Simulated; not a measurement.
## 1T-PdTe2 monolayer in a perpendicular field

The cell holds 3 atoms: 2 Te and 1 Pd. Cell: a = 3.962 Å, b = 3.962 Å, c = 20.818 Å, α = 90.0°, β = 90.0°, γ = 120.0°. Vacuum lies along c.

```yaml
method: plane-wave DFT, PBE-D3(BJ), built-in PAW (and 1 further level or step)
program: unnamed code
settings_of_one_run: cutoff 420 eV, 12×12×1 k-mesh, smearing width 0.02585 eV, 1 layers, stack 1T-PdTe2 monolayer, PAW set soft 2
cost: 9 runs, 3.9 min in all on 2 threads of Intel Xeon Platinum 8375C at 2.90GHz (Ice Lake), shared host (the runs of this entry)
notes: The program’s warnings: xc potential rough in thin density. Semilocal functionals give gaps that are too small, and excitons are not included. Spin-orbit coupling is left out, which matters for the bands of elements this heavy.
gap_without_field: 0.128 eV
ionisation_energy_upper_face: 4.48 eV
electron_affinity_upper_face: 4.35 eV
equivalent_conductor_thickness_atoms_held: 5.62 Å
```

The induced dipole equals that of a perfect conductor 5.62 Å thick, while the outer atoms lie 2.82 Å apart; an out-of-plane ε follows only once a thickness t is chosen, by 1 − 1/ε = 5.62 Å / t. The gap stays within 0.01 eV of 0.13 eV over the fields run, up to 0.25 V/Å in size.

[Logs are printed without paths, hosts, clocks, repeated set-up lines and the standing remarks that a program may print on its own settings, such as how far it seeks lower states.]

[Hosts, paths, dates, database ids (printed as entryN), source tags and the programs' standing remarks are cut or masked in the printed files.]

[Maps of the electrostatic potential energy from the program leave out the sawtooth potential of an applied field or a dipole correction, so their vacuum need not be flat; planar profiles and work functions include it.]
